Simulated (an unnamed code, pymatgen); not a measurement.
# Powder pattern of BeAl2Ge2

Space group P-3m1 (no. 164), a = 3.9829 Å, c = 6.3784 Å.

```csv
site,atom,x,y,z
2d,Ge,1/3,2/3,0.1931
2d,Al,1/3,2/3,0.6240
1a,Be,0,0,0
```

The structure is made up (other elements in a known structure type) and was relaxed with DFT (PBE) in that symmetry; it need not be stable.

Q: Which lines appear with Cu Kα (mean) X-rays, λ = 1.54184 Å between 10° and 80°, and how strong are they (lines of intensity 2 or more; isotropic B of 0.8 Å² (Ge), 1.04 Å² (Al) and 1.38 Å² (Be))?

```tsv
2θ (°)	d (Å)	I	hkl
13.884	6.3784	4.0	001
25.829	3.4493	65.2	100
27.977	3.1892	21.6	002
29.439	3.0341	79.4	101
38.443	2.3417	100.0	012
42.519	2.1261	4.7	003
45.550	1.9915	61.3	110
50.421	1.8099	24.1	103
53.103	1.7246	7.9	200
54.309	1.6892	18.4	112
55.169	1.6649	12.3	201
61.085	1.5170	22.4	202
64.066	1.4534	7.5	113
64.366	1.4474	15.0	104
70.280	1.3394	7.9	023
72.503	1.3037	5.5	210
74.250	1.2773	9.1	211
74.361	1.2757	3.3	005
79.409	1.2068	18.6	122
```

The strongest lines are 012 at 38.44°, 101 at 29.44° and 100 at 25.83°. Calculated with pymatgen: kinematic powder X-ray diffraction, neutral independent atoms without anomalous dispersion, Lorentz-polarisation factor of an unpolarised beam without monochromator. In this Laue class inequivalent planes fall at the same angle; a line is named by one strong member, which may differ between radiations.

Predict the lines for neutrons of λ = 1.225 Å, 5° to 70° (the 25 strongest lines), with isotropic B of 0.74 Å² (Ge), 0.78 Å² (Al) and 0.96 Å² (Be).

| 2θ (°) | d (Å) | I | hkl |
| --- | --- | --- | --- |
| 11.021 | 6.3784 | 22.2 | 001 |
| 20.457 | 3.4493 | 3.9 | 100 |
| 22.146 | 3.1892 | 1.5 | 002 |
| 23.293 | 3.0341 | 54.6 | 011 |
| 30.326 | 2.3417 | 100.0 | 012 |
| 35.825 | 1.9915 | 80.5 | 110 |
| 37.593 | 1.9010 | 11.1 | 111 |
| 39.561 | 1.8099 | 38.3 | 103 |
| 41.605 | 1.7246 | 1.0 | 200 |
| 42.520 | 1.6892 | 2.6 | 112 |
| 43.172 | 1.6649 | 15.6 | 201 |
| 47.626 | 1.5170 | 40.0 | 202 |
| 50.070 | 1.4474 | 25.0 | 104 |
| 54.426 | 1.3394 | 20.0 | 023 |
| 56.044 | 1.3037 | 1.1 | 210 |
| 57.309 | 1.2773 | 17.5 | 121 |
| 57.389 | 1.2757 | 8.9 | 005 |
| 61.002 | 1.2068 | 48.6 | 122 |
| 61.584 | 1.1965 | 0.6 | 105 |
| 63.085 | 1.1708 | 15.7 | 024 |
| 64.379 | 1.1498 | 24.7 | 300 |
| 65.545 | 1.1315 | 3.5 | 301 |
| 66.886 | 1.1114 | 26.5 | 213 |
| 68.983 | 1.0816 | 1.1 | 302 |
| 69.529 | 1.0742 | 36.4 | 115 |

The strongest lines are 012 at 30.33°, 110 at 35.83° and 011 at 23.29°. Calculated with pymatgen: kinematic powder neutron diffraction, constant wavelength, bound coherent scattering lengths of natural elements, Lorentz factor 1/(sin² θ cos θ), nuclear scattering alone. In this Laue class inequivalent planes fall at the same angle; a line is named by one strong member, which may differ between radiations.

Scattering powers: Ge Z = 32, b = 8.185 fm, Al Z = 13, b = 3.449 fm and Be Z = 4, b = 7.79 fm.

Wall times of the underlying runs (BeAl2Ge2), all on 4 threads of Arm Neoverse V2, shared host:

| program | run | level | atoms | k-mesh | cutoff | wall time |
| --- | --- | --- | --- | --- | --- | --- |
| pymatgen | X-ray powder pattern | – | – | – | – | 1 s |
| pymatgen | neutron powder pattern | – | – | – | – | 1 s |
| unnamed code | cell relaxation | PBE | 5 | 8×8×4 | 420 eV | 7 s |

[Logs are printed without paths, hosts, clocks, repeated set-up lines and the standing remarks that a program may print on its own settings, such as how far it seeks lower states.]

[A formula made up here can match a known compound.]
